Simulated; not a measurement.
# Ca on Pd(100): change of the work function, part 2 of 5

Aim: the work function of Pd(100) at several coverages of Ca (hollow site), and the dipole that each adsorbate carries.

Plane-wave DFT, RPBE, built-in PAW.

So far, work function, upper face (eV): step 2 (the clean slab) 4.92.

## (3) Adsorbate added, coverage 0.25 ML

System of this step: Ca/Pd(100). The cell holds 17 atoms: 16 Pd and 1 Ca. Its edges and angles: a = 5.501 Å, b = 5.501 Å, c = 26.704 Å, α = 90.0°, β = 90.0°, γ = 90.0°. Vacuum lies along c.

The clean slab as it ended is repeated in the plane and the adsorbate is set on one face; the cell's size fixes the coverage, and the k-mesh shrinks with it to keep the sampling density about even. Adsorbate and upper layers relax, since the dipole depends on the height.

input.yaml reads:

```yaml
crystal:
  lattice:
    - [5.5012907576, 0.0, 0.0]
    - [0.0, 5.5012907576, 0.0]
    - [0.0, 0.0, 26.704303308]
  atoms:
    - { symbol: Pd, position: [0.25, 0.25, 0.3370243326] }
    - { symbol: Pd, position: [0.0, 0.0, 0.4098590356] }
    - { symbol: Pd, position: [0.25, 0.25, 0.486747568] }
    - { symbol: Pd, position: [0.0, 0.0, 0.5627982033] }
    - { symbol: Pd, position: [0.25, 0.75, 0.3370243326] }
    - { symbol: Pd, position: [0.0, 0.5, 0.4098590356] }
    - { symbol: Pd, position: [0.25, 0.75, 0.486747568] }
    - { symbol: Pd, position: [0.0, 0.5, 0.5627982033] }
    - { symbol: Pd, position: [0.75, 0.25, 0.3370243326] }
    - { symbol: Pd, position: [0.5, 0.0, 0.4098590356] }
    - { symbol: Pd, position: [0.75, 0.25, 0.486747568] }
    - { symbol: Pd, position: [0.5, 0.0, 0.5627982033] }
    - { symbol: Pd, position: [0.75, 0.75, 0.3370243326] }
    - { symbol: Pd, position: [0.5, 0.5, 0.4098590356] }
    - { symbol: Pd, position: [0.75, 0.75, 0.486747568] }
    - { symbol: Pd, position: [0.5, 0.5, 0.5627982033] }
    - { symbol: Ca, position: [0.25, 0.25, 0.6629756674] }
kpoints:
  mp_grid: { grid: [6, 6, 1] }
hamiltonian:
  xc: rpbe
scf:
  occupations: { method: fermi_dirac, width: 0.1 }
  convergence: { dr2_threshold: 1.0e-08 }
efield:
  axis: 3
  dipole_correction: true
  ramp_position: 0.97
  ramp_width: 0.06
relax:
  f_tol: 0.02
  max_steps: 60
  constraints: [{ sites: [0, 1, 4, 5, 8, 9, 12, 13] }]
output:
  bader: true
  dos: { projected: true, e_range: [-8, 4] }
  write_potential: true
  write_density: true
  volumetric_format: npy
  elf: true
```

The run is started by

```sh
> dft run input.yaml --threads 4 --pin off --max-ram 12288MiB --backend cpu --events-out ev --progress --plain --runs-dir out
```

Numbers of over 12 decimals in the logs are rounded to 6 here.

Output:

```text
[...]
Crystal: 17 atoms, lattice volume = 808.184 Å³
Basis set: ecut = 420 eV, 15741 PW (Γ), exchange–correlation on 80×80×360 points (8 copies of the dense FFT grid, shifted against one another)
Bands: 179, of which v1, the nominal top of the filled ones, is band 149 counted from 1 (148 counted from 0)
Symmetry: 8 space group operations
[...]
k-points: 10 of 36
[...]
SCF iter   1: F=—  HF=-113507.098608 eV  |F-HF|=—  |Δ(HF+E_count)|=         —  Δρ=7.37e-3  dr2=3.62e0  ethr=1.77e-3  p=0.457 e·Å  D=1.02e-1 V/Å  ΔV_dip=-2.73 eV  dr2_dipole=1.33e-1  V_vac-E_F(+/−)=2.04/4.77 eV  ⟨swp⟩=8.2  Hψ=8020  notcnv=0  defer=38
[...]
SCF iter  13: F=-113506.979759 eV  HF=-113506.979759 eV  |F-HF|=8.38e-9  |Δ(HF+E_count)|=   2.51e-8  Δρ=3.01e-7  dr2=1.92e-9  ethr=3.36e-12  p=0.395 e·Å  D=8.83e-2 V/Å  ΔV_dip=-2.36 eV  dr2_dipole=1.12e-10  V_vac-E_F(+/−)=2.55/4.91 eV  ⟨swp⟩=15.2  Hψ=11891  notcnv=0
SCF 1 converged in 13 iterations: F = -113506.979759 eV  dr2 = 1.92e-9
[...]
relax step   1: F+E_penalty+E_count = -113506.97975920 eV  Δ(F+E_penalty+E_count) = +0.000e0 eV  max|allowed force component| = 1.762e0 eV/Å  Δτ_max = 0.0000 Å  (13 SCF iters, accepted)
[...]
SCF iter  11: F=-113507.372810 eV  HF=-113507.372810 eV  |F-HF|=2.47e-8  |Δ(HF+E_count)|=   8.44e-8  Δρ=6.66e-7  dr2=8.92e-9  ethr=3.36e-12  p=0.434 e·Å  D=9.72e-2 V/Å  ΔV_dip=-2.59 eV  dr2_dipole=8.28e-10  V_vac-E_F(+/−)=2.31/4.91 eV  ⟨swp⟩=15.0  Hψ=11912  notcnv=0
SCF 2 converged in 11 iterations: F = -113507.372810 eV  dr2 = 8.92e-9
[...]
relax step   2: F+E_penalty+E_count = -113507.37281037 eV  Δ(F+E_penalty+E_count) = -3.931e-1 eV  max|allowed force component| = 1.549e0 eV/Å  Δτ_max = 0.1949 Å  (11 SCF iters, accepted)
SCF iter   1: F=—  HF=-113507.691014 eV  |F-HF|=—  |Δ(HF+E_count)|=         —  Δρ=3.50e-3  dr2=5.95e-1  ethr=1.43e-3  p=0.434 e·Å  D=9.72e-2 V/Å  ΔV_dip=-2.59 eV  dr2_dipole=1.13e-1  V_vac-E_F(+/−)=2.33/4.93 eV  ⟨swp⟩=7.1  Hψ=5774  notcnv=0  defer=67
[...]
SCF iter  11: F=-113507.662537 eV  HF=-113507.662537 eV  |F-HF|=2.08e-8  |Δ(HF+E_count)|=   1.18e-7  Δρ=6.36e-7  dr2=7.49e-9  ethr=3.36e-12  p=0.473 e·Å  D=1.06e-1 V/Å  ΔV_dip=-2.83 eV  dr2_dipole=5.74e-11  V_vac-E_F(+/−)=2.08/4.91 eV  ⟨swp⟩=14.0  Hψ=11722  notcnv=0
SCF 3 converged in 11 iterations: F = -113507.662537 eV  dr2 = 7.49e-9
[...]
relax step   3: F+E_penalty+E_count = -113507.66253680 eV  Δ(F+E_penalty+E_count) = -2.897e-1 eV  max|allowed force component| = 9.756e-1 eV/Å  Δτ_max = 0.1967 Å  (11 SCF iters, accepted)
[...]
relax step   4: F+E_penalty+E_count = -113507.78391092 eV  Δ(F+E_penalty+E_count) = -1.214e-1 eV  max|allowed force component| = 1.360e-1 eV/Å  Δτ_max = 0.1949 Å  (11 SCF iters, accepted)
[...]
relax step   5: F+E_penalty+E_count = -113507.79440850 eV  Δ(F+E_penalty+E_count) = -1.050e-2 eV  max|allowed force component| = 2.758e-2 eV/Å  Δτ_max = 0.0978 Å  (12 SCF iters, accepted)
SCF iter   1: F=—  HF=-113507.799013 eV  |F-HF|=—  |Δ(HF+E_count)|=         —  Δρ=1.16e-3  dr2=1.21e-2  ethr=4.24e-5  p=0.495 e·Å  D=1.11e-1 V/Å  ΔV_dip=-2.96 eV  dr2_dipole=2.63e-6  V_vac-E_F(+/−)=1.95/4.91 eV  ⟨swp⟩=3.0  Hψ=3891  notcnv=0  defer=103
[...]
SCF iter  10: F=-113507.795942 eV  HF=-113507.795942 eV  |F-HF|=5.03e-9  |Δ(HF+E_count)|=   5.04e-8  Δρ=6.24e-7  dr2=8.85e-9  ethr=3.36e-12  p=0.495 e·Å  D=1.11e-1 V/Å  ΔV_dip=-2.96 eV  dr2_dipole=2.35e-9  V_vac-E_F(+/−)=1.95/4.91 eV  ⟨swp⟩=12.5  Hψ=11899  notcnv=0
SCF 6 converged in 10 iterations: F = -113507.795942 eV  dr2 = 8.85e-9
relax step   6: F+E_penalty+E_count = -113507.79594184 eV  Δ(F+E_penalty+E_count) = -1.533e-3 eV  max|allowed force component| = 3.237e-3 eV/Å  Δτ_max = 0.0259 Å  (10 SCF iters, accepted)
NSCF: frozen V_eff on 10 k-points
[...]
SCF converged after 10 iterations
Free energy (F): -113507.795942 eV
[...]
Internal energy: -113506.841346 eV  (E = F + TS)
E sigma→0 (E₀):  -113507.318644 eV
Entropy (-TS):   -0.954596 eV (-56.153 meV/atom)
Fermi energy:    3.797515 eV
Dipole field:    D = 0.110901 V/Å  (p = 0.495318 e·Å, saw-weighted, corrected)
Work function:   Φ+ = 1.9464 eV   Φ− = 4.9079 eV
[...]
--- Forces (eV/Å), atoms counted from 1 ---
  atom   1  Pd    -0.00000000     0.00000000    -0.39249779
  atom   2  Pd     0.04670737     0.04670737     0.40688497
  atom   3  Pd     0.00000000     0.00000000    -0.00258022
  atom   4  Pd    -0.00322038    -0.00322038    -0.00323652
  atom   5  Pd    -0.00000000     0.00000000    -0.40294134
  atom   6  Pd     0.04670737    -0.04670737     0.40688497
  atom   7  Pd    -0.00000000     0.00000000     0.00108435
  atom   8  Pd    -0.00322038     0.00322038    -0.00323652
  atom   9  Pd     0.00000000     0.00000000    -0.40294134
  atom  10  Pd    -0.04670737     0.04670737     0.40688497
  atom  11  Pd     0.00000000     0.00000000     0.00108435
  atom  12  Pd     0.00322038    -0.00322038    -0.00323652
  atom  13  Pd     0.00000000     0.00000000    -0.41674078
  atom  14  Pd    -0.04670737    -0.04670737     0.40688497
  atom  15  Pd     0.00000000     0.00000000     0.00207654
  atom  16  Pd     0.00322038     0.00322038    -0.00323652
  atom  17  Ca     0.00000000     0.00000000    -0.00115437
  max |Σ_I F_I| component: 1.68e-5 eV/Å
--- Band table (eV; the first three rows and the last of 10) ---
  k-point 0: bands = [... 145 lower, 3.7794, 3.8499, 3.8499, 4.1921, 4.2595, 4.4256, 4.4396, 4.8134, ... 26 higher]
  k-point 1: bands = [... 145 lower, 3.7076, 3.8891, 3.9671, 4.0145, 4.1300, 4.1780, 4.1953, 4.2189, ... 26 higher]
  k-point 2: bands = [... 145 lower, 3.6328, 3.6484, 3.6755, 3.7250, 3.7573, 3.8381, 3.8905, 3.9333, ... 26 higher]
  k-point 9: bands = [... 145 lower, 3.1713, 3.1756, 3.2015, 3.7115, 3.7115, 3.7159, 3.7331, 4.2552, ... 26 higher]
--- Relaxed structure (6 steps of the walk, 6 accepted, 0 SCFs on fresh bases) ---
  F+E_penalty+E_count = -113507.79594184 eV   max|allowed force component| = 3.237e-3 eV/Å
  atoms:
    - { symbol: Pd, position: [0.25, 0.25, 0.3370243326] }
    - { symbol: Pd, position: [0.0, 0.0, 0.4098590356] }
    - { symbol: Pd, position: [0.25, 0.25, 0.488197] }
    - { symbol: Pd, position: [-0.00337774, -0.00337774, 0.564502] }
    - { symbol: Pd, position: [0.25, 0.75, 0.3370243326] }
    - { symbol: Pd, position: [0.0, 0.5, 0.4098590356] }
    - { symbol: Pd, position: [0.25, 0.75, 0.487273] }
    - { symbol: Pd, position: [-0.00337774, 0.503378, 0.564502] }
    - { symbol: Pd, position: [0.75, 0.25, 0.3370243326] }
    - { symbol: Pd, position: [0.5, 0.0, 0.4098590356] }
    - { symbol: Pd, position: [0.75, 0.25, 0.487273] }
    - { symbol: Pd, position: [0.503378, -0.00337774, 0.564502] }
    - { symbol: Pd, position: [0.75, 0.75, 0.3370243326] }
    - { symbol: Pd, position: [0.5, 0.5, 0.4098590356] }
    - { symbol: Pd, position: [0.75, 0.75, 0.485907] }
    - { symbol: Pd, position: [0.503378, 0.503378, 0.564502] }
    - { symbol: Ca, position: [0.25, 0.25, 0.638319] }
--- Bader charges: 17 sites ---
  site symbol  charge [e]  shift [e]
     0     Pd     -0.0253     0.0000
     1     Pd      0.0275     0.0000
     2     Pd      0.0127     0.0000
     3     Pd     -0.2943     0.0001
     4     Pd     -0.0233     0.0000
     5     Pd      0.0276     0.0000
     6     Pd      0.0011     0.0000
     7     Pd     -0.2944     0.0001
     8     Pd     -0.0233     0.0000
     9     Pd      0.0275     0.0000
    10     Pd      0.0011     0.0000
    11     Pd     -0.2944     0.0001
    12     Pd     -0.0246     0.0000
    13     Pd      0.0275     0.0000
    14     Pd     -0.0104     0.0000
    15     Pd     -0.2944     0.0001
    16     Ca      1.1593     0.0003
  estimated error of the sums over rays = 4.6e-4 e
```

Wall time 5.2 min (4 threads of Arm Neoverse V1, shared host); peak memory 3.5 GiB.

The steps of the relaxation:

```
step  energy less that of the first step (eV)  largest force component (eV/Å)
   1                                   0.0000                          1.7619
   2                                  -0.3931                          1.5488
   3                                  -0.6828                          0.9756
   4                                  -0.8042                          0.1360
   5                                  -0.8147                          0.0276
   6                                  -0.8162                          0.0032
```

Forces are held to the 8 operations that the run works with; a distortion that breaks them can't arise in this run.

The atoms that moved most (Å):

```
atom      dx      dy      dz  length
Ca17   0.000   0.000  -0.658   0.658
 Pd4  -0.019  -0.019   0.045   0.053
Pd12   0.019  -0.019   0.045   0.053
 Pd8  -0.019   0.019   0.045   0.053
Pd16   0.019   0.019   0.045   0.053
 Pd3   0.000   0.000   0.039   0.039
Pd15   0.000   0.000  -0.022   0.022
Pd11   0.000   0.000   0.014   0.014
```

The relaxed structure:

```
Pd Ca
1.0
     5.50129    0.00000    0.00000
     0.00000    5.50129    0.00000
     0.00000    0.00000   26.70430
Pd Ca
16 1
Direct
  0.25000 0.25000 0.33702
  0.00000 0.00000 0.40986
  0.25000 0.25000 0.48820
  0.99662 0.99662 0.56450
  0.25000 0.75000 0.33702
  0.00000 0.50000 0.40986
  0.25000 0.75000 0.48727
  0.99662 0.50338 0.56450
  0.75000 0.25000 0.33702
  0.50000 0.00000 0.40986
  0.75000 0.25000 0.48727
  0.50338 0.99662 0.56450
  0.75000 0.75000 0.33702
  0.50000 0.50000 0.40986
  0.75000 0.75000 0.48591
  0.50338 0.50338 0.56450
  0.25000 0.25000 0.63832
```

This step gave:

```yaml
energy_at_zero_smearing: -113507.3186 eV
work_function_upper_face: 1.946 eV
work_function_lower_face: 4.908 eV
dipole_along_the_normal: 0.4953 e·Å
step_between_the_vacuum_levels: -2.962 eV
```

Running mean over 1.945 Å of the planar mean; the ramp of the sawtooth is left out. Table of electron's electrostatic potential energy less the Fermi level by z:

z (Å), electron's electrostatic potential energy less the Fermi level (eV) and a bar from the least value:
```
      3.5       4.91 ##############################
      4.0       4.91 ##############################
      4.5       4.91 ##############################
      5.0       4.91 ##############################
      5.5       4.90 ##############################
      6.0       4.87 ##############################
      6.5       4.76 ##############################
      7.0       4.34 #############################
      7.5       2.53 #########################
      8.0      -1.81 ###############
      8.5      -6.28 #####
      9.0      -8.14 #
      9.5      -8.45 
     10.0      -8.50 
     10.5      -8.52 
     11.0      -8.42 
     11.5      -7.83 ##
     12.0      -7.41 ##
     12.5      -7.85 #
     13.0      -8.29 #
     13.5      -7.84 ##
     14.0      -7.33 ###
     14.5      -7.70 ##
     15.0      -8.18 #
     15.5      -7.30 ###
     16.0      -4.44 #########
     16.5      -1.46 ################
     17.0      -0.46 ##################
     17.5      -0.35 ##################
     18.0       0.29 ####################
     18.5       1.14 ######################
     19.0       1.59 #######################
     19.5       1.77 #######################
     20.0       1.86 #######################
     20.5       1.90 #######################
     21.0       1.92 #######################
     21.5       1.94 #######################
     22.0       1.94 #######################
     22.5       1.94 #######################
     23.0       1.94 #######################
     23.5       1.95 #######################
```

The density of states has structure finer than the step of the table below, so its rows give means over 0.5 eV, whole bins alone (the curve runs from -8 to 1.98 eV). Peaks (eV: height): -2.74: 52.1, -2.41: 52.2, -2.23: 69.6, -2.08: 64.7, -1.56: 52.0, -1.47: 60.2, -0.06: 54.8.

The density of states by energy, zero at the Fermi level; means over each step:

energy (eV), density of states (states/eV a cell) and a bar:
```
     -6.5        0.0 
     -6.0        1.0 #
     -5.5        1.4 #
     -5.0        2.8 ##
     -4.5       20.9 ################
     -4.0       33.3 #########################
     -3.5       29.5 ######################
     -3.0       28.9 ######################
     -2.5       34.5 ##########################
     -2.0       39.4 ##############################
     -1.5       36.9 ############################
     -1.0       39.8 ##############################
     -0.5       39.6 ##############################
      0.0       29.3 ######################
      0.5        6.8 #####
      1.0        6.8 #####
      1.5        6.5 #####
```

Projected DOS per atom over height of the atomic layer and energy from the Fermi level. Layers: Pd4 Pd4 Pd4 Pd4 Ca from below.

Ten even steps from '_' (0.00 states/eV) to '@' (2.95 states/eV), each cell a mean:
```
__________
__________
________..
..__......
**##**--..
%%##**##__
@@++%%%%..
%%++**@@..
%%==++@@__
%%%%##@@..
++******__
++++++##__
++******__
==@@##--__
..==--..__
__________
__________
__________
__________
__________
__________
__________
```
Columns: height of the atomic layer (Å) from 9 to 17.0; rows upwards: energy from the Fermi level (eV) from -7.96 to 1.95.

ELF in the ca plane at fractional y = 0.250, with atoms of Pd and Ca within 0.2 Å of it. It is the smooth field of the valence electrons, not physical close to the nuclei.

Ten even steps from '0' (0.00) to '9' (0.84), each cell a mean:
```
22222222222222222222223210000111110000000000
24554222222235542222222221111111000000000000
36556421112355564221112221111100000000000000
46436421111364365221111111111100000000000000
35556421112355564221112222111100000000000000
24554222222235542222222221111111000000000000
22222222222222222222223210000111110000000000
12222222222222222222232100000012211000000000
23332222222223432222221146520012322100000000
35555322112245553222211699972002332110000000
46446421111365465222212999983002343210000000
46446421111365465222212899983002343210000000
35555322122245553222221699972002332110000000
23332222222223332222221146520012322100000000
12222222222222222222232100000012211000000000
```
Columns run along c (16.0 Å, from fractional 0.30 to 0.90 of the cell), rows up along a (5.5 Å). Atoms in or near the plane, at fractional coordinates: Pd at (0.34, 0.25), Pd at (0.49, 0.25), Pd at (0.34, 0.75), Pd at (0.49, 0.75), Ca at (0.64, 0.25).

Valence density in the ca plane at fractional y = 0.250, with atoms of Pd and Ca within 0.2 Å of it. It is the smooth field of the valence electrons, not physical close to the nuclei.

Ten steps, logarithmic in the rise over the least value, from '0' (0 e/Å³) to '9' (13 e/Å³), each cell a mean:
```
12332222222223322122211100000000000000000000
24665321111246653211111000000000000000000000
47998421112379985211110000000000000000000000
48998521112489995211110000000000000000000000
37998421112379984211110000000000000000000000
24665322111246653211111000000000000000000000
12332222222223322122211100000000000000000000
12222222222122222122221111000000000000000000
13443222221234542212211233310000000000000000
36887421111368874211112467631000000000000000
48998521111479995211112678741000000000000000
48998521111479985211112678741000000000000000
36886321111358874211112466631000000000000000
13443222221234432222211233310000000000000000
12222222222122222122221111000000000000000000
```
Columns run along c (16.0 Å, from fractional 0.30 to 0.90 of the cell), rows up along a (5.5 Å). Atoms in or near the plane, at fractional coordinates: Pd at (0.34, 0.25), Pd at (0.49, 0.25), Pd at (0.34, 0.75), Pd at (0.49, 0.75), Ca at (0.64, 0.25).

Electrostatic potential energy in the ca plane at fractional y = 0.250, with atoms of Pd and Ca within 0.2 Å of it. With pseudopotentials it is smooth inside the atoms' cores, unlike the true potential.

Ten even steps from '0' (-56 eV) to '9' (8 eV), each cell a mean:
```
99889999999998899999999999999999999999999999
97446899999975468999999999999999999999999999
73003799999841027999999999999999999999999999
72001699999720016999999999999999999999999999
74103799999841027999999999999999999999999999
97546899999975468999999999999999999999999999
99889999999998899999999999999999999999999999
99999999999999999999999998899999999999999999
98768999999987689999999876789999999999999999
85224899999852247999998632478999999999999999
72002699999830016999998400158999999999999999
73002699999830016999998400158999999999999999
85224899999863247999998632478999999999999999
98778999999987789999999876789999999999999999
99999999999999999999999998899999999999999999
```
Columns run along c (16.0 Å, from fractional 0.30 to 0.90 of the cell; values clipped at the 3rd and 97th percentile), rows up along a (5.5 Å). Atoms in or near the plane, at fractional coordinates: Pd at (0.34, 0.25), Pd at (0.49, 0.25), Pd at (0.34, 0.75), Pd at (0.49, 0.75), Ca at (0.64, 0.25).

The relaxation took 6 steps and lowered the energy by 0.82 eV; the largest force on the free atoms ends at 0.0032 eV/Å.

By hand: a sheet of dipoles makes a step −p/(ε₀A) in the electron's potential. With e/ε₀ = 180.95 V·Å, p = 0.4953 e·Å and A = 30.26 Å², that is −180.95 × (0.4953) / 30.26 = -2.962 eV, and the two vacuum levels of the run differ by -2.962 eV.

The covered face has 1.95 eV, -2.98 eV against the clean one; the bare back face has moved by -0.01 eV, a measure of how thin the slab is.

(Continued in part 3 of 5.)

[Logs are printed without paths, hosts, clocks, repeated set-up lines and the standing remarks that a program may print on its own settings, such as how far it seeks lower states.]

[Hosts, paths, dates, database ids (printed as entryN), source tags and the programs' standing remarks are cut or masked in the printed files.]

[Maps of the electrostatic potential energy from the program leave out the sawtooth potential of an applied field or a dipole correction, so their vacuum need not be flat; planar profiles and work functions include it.]

[The density of states shown here was stored with 400 of the rows of the run's finer table, so its peaks can read low, often by over a quarter, or be missed, and its means over a window can be off by a tenth or more.]
